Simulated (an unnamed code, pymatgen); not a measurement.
## Powder pattern of Mn4VBi

Space group P4mm (no. 99), a = 3.7242 Å, c = 7.0608 Å.

| site | atom | x | y | z |
| --- | --- | --- | --- | --- |
| 1a | Bi | 0 | 0 | 0.7360 |
| 1a | Mn | 0 | 0 | 0.3336 |
| 1b | Mn | 1/2 | 1/2 | 0.6008 |
| 2c | Mn | 0 | 1/2 | 0.0362 |
| 1b | V | 1/2 | 1/2 | 0.2651 |

The structure is made up (other elements in a known structure type) and was relaxed with DFT (PBE) in that symmetry; it need not be stable.

Q: Which lines appear with neutrons of λ = 1.909 Å between 5° and 105°, and how strong are they (lines of intensity 1 or more; no thermal factor)?

```csv
2θ (°),d (Å),I,hkl
15.538,7.0608,85.1,001
29.701,3.7242,26.8,100
31.372,3.5304,30.4,002
33.687,3.2941,100.0,101
42.502,2.6334,11.6,110
43.744,2.5622,33.7,102
45.516,2.4674,61.6,111
47.851,2.3536,9.2,003
53.768,2.1109,4.9,112
57.338,1.9896,4.0,103
61.673,1.8621,4.4,200
64.026,1.8006,25.9,201
65.467,1.7652,11.8,004
65.901,1.7549,50.4,113
69.932,1.6655,12.7,210
70.834,1.6471,31.3,202
72.146,1.6210,57.4,211
73.510,1.5951,10.0,104
78.642,1.5063,27.9,212
81.230,1.4663,40.2,114
81.630,1.4603,17.1,203
85.050,1.4122,6.6,005
89.187,1.3596,4.6,213
92.584,1.3204,2.3,105
92.922,1.3167,2.7,220
95.022,1.2944,16.8,221
96.331,1.2811,31.2,204
100.507,1.2414,4.5,300
101.372,1.2337,22.6,222
102.645,1.2227,21.1,301
103.984,1.2114,15.0,214
```

The strongest lines are 101 at 33.69°, 001 at 15.54° and 111 at 45.52°. Calculated with pymatgen: kinematic powder neutron diffraction, constant wavelength, bound coherent scattering lengths of natural elements, Lorentz factor 1/(sin² θ cos θ), nuclear scattering alone.

Intensity goes as |F|² × multiplicity × Lorentz factor, with F = Σ b exp(−B s²) × Σ exp 2πi(hx + ky + lz) over the elements, s = sin θ/λ (b in fm):

| hkl | s (Å⁻¹) | Bi: b·T × phase sum | Mn: b·T × phase sum | V: b·T × phase sum | abs F | m | L | I |
| --- | --- | --- | --- | --- | --- | --- | --- | --- |
| 101 | 0.152 | 8.53 × (-0.09-1.00i) | -3.73 × (0.30+1.46i) | -0.38 × (0.09-1.00i) | 13.7 | 8 | 12.4 | 100.0 |
| 112 | 0.237 | 8.53 × (-0.98+0.17i) | -3.73 × (-1.99-0.79i) | -0.38 × (-0.98-0.19i) | 4.6 | 8 | 5.5 | 4.9 |
| 201 | 0.278 | 8.53 × (-0.09-1.00i) | -3.73 × (0.64+0.72i) | -0.38 × (-0.09+1.00i) | 12.0 | 8 | 4.2 | 25.9 |

For 101, |F| is 57 % of what all atoms in phase would give; for 112 it is 19 %.

Measured cost of the runs behind these results (Mn4VBi), all on 4 threads of Arm Neoverse V1, shared host:

| program | run | level | atoms | k-mesh | cutoff | wall time |
| --- | --- | --- | --- | --- | --- | --- |
| pymatgen | neutron powder pattern | – | – | – | – | 1.6 s |
| unnamed code | cell relaxation | PBE, spin-polarised | 6 | 7×7×4 | 420 eV | 3.8 min |

[Logs are printed without paths, hosts, clocks, repeated set-up lines and the standing remarks that a program may print on its own settings, such as how far it seeks lower states.]

[A formula made up here can match a known compound.]
